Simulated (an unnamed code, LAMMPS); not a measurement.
**A faulty run on amorphous 68SiO2-28Y2O3-4Na2O (mol %) (89 atoms)**

Program: the unnamed code. The cell: 17 Si, 14 Y, 2 Na and 56 O.

Input file input.yaml:

```yaml
crystal:
  lattice:
    - [10.87009, 0.0, 0.0]
    - [0.0, 10.87009, 0.0]
    - [0.0, 0.0, 10.87009]
  atoms:
    - { symbol: Si, position: [0.75823, 0.61298, 0.96035] }
    - { symbol: Si, position: [0.30443, 0.65626, 0.13427] }
    - { symbol: Si, position: [0.62084, 0.86062, 0.59489] }
    - { symbol: Si, position: [0.88222, 0.24818, 0.53408] }
    - { symbol: Si, position: [0.6724, 0.12614, 0.89978] }
    - { symbol: Si, position: [0.84058, 0.69784, 0.7068] }
    - { symbol: Si, position: [0.63878, 0.13176, 0.60043] }
    - { symbol: Si, position: [0.16256, 0.32789, 0.87255] }
    - { symbol: Si, position: [0.03009, 0.98826, 0.26786] }
    - { symbol: Si, position: [0.46284, 0.11394, 0.26517] }
    - { symbol: Si, position: [0.28984, 0.69741, 0.64963] }
    - { symbol: Si, position: [0.02324, 0.90518, 0.82104] }
    - { symbol: Si, position: [0.07352, 0.02719, 0.55544] }
    - { symbol: Si, position: [0.5949, 0.8608, 0.01192] }
    - { symbol: Si, position: [0.51005, 0.4992, 0.6312] }
    - { symbol: Si, position: [0.98542, 0.37605, 0.28404] }
    - { symbol: Si, position: [0.40854, 0.90739, 0.80101] }
    - { symbol: "Y", position: [0.94844, 0.14766, 0.05584] }
    [... 65 atom lines left out ...]
    - { symbol: O, position: [0.67332, 0.7365, 0.97589] }
    - { symbol: O, position: [0.29828, 0.35082, 0.94027] }
    - { symbol: O, position: [0.05299, 0.96942, 0.41346] }
    - { symbol: O, position: [0.17026, 0.42023, 0.49863] }
    - { symbol: O, position: [0.60831, 0.14581, 0.24633] }
    - { symbol: O, position: [0.73883, 0.79155, 0.65406] }
kpoints:
  mp_grid: { grid: [1, 1, 1] }
hamiltonian:
  xc: pbe
scf:
  occupations: { method: fixed }
  eigensolver: { kind: { support_functions: { accuracy: medium, radius: 1.5 } } }
  max_iter: 75
output:
  forces: true
```

Command:

```bash
$ dft run input.yaml --threads 4 --pin off --max-ram 15872MiB --backend cpu --events-out ev --progress --plain --runs-dir out
```

What it wrote:

```text
Warning: scf.eigensolver.kind.support_functions: disabling space-group detection — the functions' gradient is summed over unrotated k-points, so no spatial operation reduces the k-mesh or symmetrises the density; time reversal is kept, so that k and −k are solved as one point where they differ and the mesh holds both, and exact exchange and, on two spinor components, a DFT+U term hold to it where the run has them: [...]
Warning: basis.ecutwfc = 464 eV, auto-derived: no grid that the accuracy of the support functions lays serves the files at the lower one that their records recommend; a deck with other species or settings can derive another value
settings of this run that can trade accuracy for cost: scf.eigensolver.kind.support_functions [...]
Engine: dft, aarch64-unknown-linux-gnu
Pseudopotentials: kind: paw
Pseudopotential: Si, paw, valence charge 4, recommended cutoff 420 eV (normal), Si.paw
Pseudopotential: Y, paw, valence charge 11, recommended cutoff 420 eV (normal), Y.paw
Pseudopotential: Na, paw, valence charge 9, recommended cutoff 420 eV (normal), Na.paw
Pseudopotential: O, paw, valence charge 6, recommended cutoff 420 eV (normal), O.paw
[... 5 lines on functional and potentials left out ...]
Error: SCF: the radius of support functions is under 3.55 Å, the least for these sites at the functions' level (scf.eigensolver.kind.support_functions.accuracy). Use scf.eigensolver.kind: auto, or type scf.eigensolver.kind.support_functions.radius at least as long, [...]
```

The job ended after 5.7 s (4 threads of Arm Neoverse V2, shared host; peak memory 0.34 GiB).

What is at fault here, and what would mend it?

A radius far too short: support_functions.accuracy = "medium" and support_functions.radius = 1.5.

The fix is to leave the radius at the level's default.

The run ended with an error.

[Logs are printed without paths, hosts, clocks, repeated set-up lines and the standing remarks that a program may print on its own settings, such as how far it seeks lower states.]

[Hosts, paths, dates, database ids (printed as entryN), source tags and the programs' standing remarks are cut or masked in the printed files.]
